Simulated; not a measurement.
# Calculated records

```json
{"subject": "MoS3 (built on the sites of a database entry of WO3): from the cell to its phonons", "lattice_ang": [[4.6296, 0.0, 0.0], [0.0, 4.6296, 0.0], [0.0, 0.0, 4.6296]], "atoms": [["Mo", 1.0, 1.0, 0.0], ["S", 0.0, 0.0, 0.5], ["S", 1.0, 0.5, 1.0], ["S", 0.5, 1.0, 1.0]], "method": "DFT PBEsol, scalar-relativistic, plane waves, PseudoDojo norm-conserving pseudopotentials", "program": "unnamed code", "settings_of_one_run": "cutoff 1088.46 eV, 8×8×8 k-mesh, 2×2×2 q-mesh, Methfessel-Paxton occupations, smearing width 0.15 eV", "cost": "5 runs, 7.7 min in all on 4 threads of Arm Neoverse V2, shared host (the runs of this entry)", "notes": "The structure was built from a prototype and need not be the compound’s stable phase. The program’s warnings: eigensolver not converged and vibrations at or below zero. With no gap, or one that is small against the smearing, the frequencies hang on the k mesh and the smearing, most of all near Kohn anomalies. A phonon run warned that its eigensolver left some bands unconverged in a pass. The starting cell was built on a prototype and not taken from a measurement, so the phase need not exist. These are harmonic frequencies at zero temperature: anharmonic shifts, linewidths and thermal expansion are left out.", "results": {"space_group_after_relaxation_within_0p01_a": "Pm-3m", "volume_per_atom": "24.8 Å³", "electronic_character": "no gap on this mesh", "highest_optical_mode_at_the_zone_centre_no_lo_to_term": "378 cm⁻¹", "lowest_optical_zone_centre_mode": "56.1 cm⁻¹", "lowest_mode_on_the_q_mesh_acoustic_modes_at_gamma_apart": "-218 cm⁻¹", "highest_frequency_on_the_path_or_at_a_solved_wavevector": "507 cm⁻¹", "imaginary_modes_on_the_2x2x2_q_mesh": "yes"}}
```

[Logs are printed without paths, hosts, clocks, repeated set-up lines and the standing remarks that a program may print on its own settings, such as how far it seeks lower states.]

[Hosts, paths, dates, database ids (printed as entryN), source tags and the programs' standing remarks are cut or masked in the printed files.]
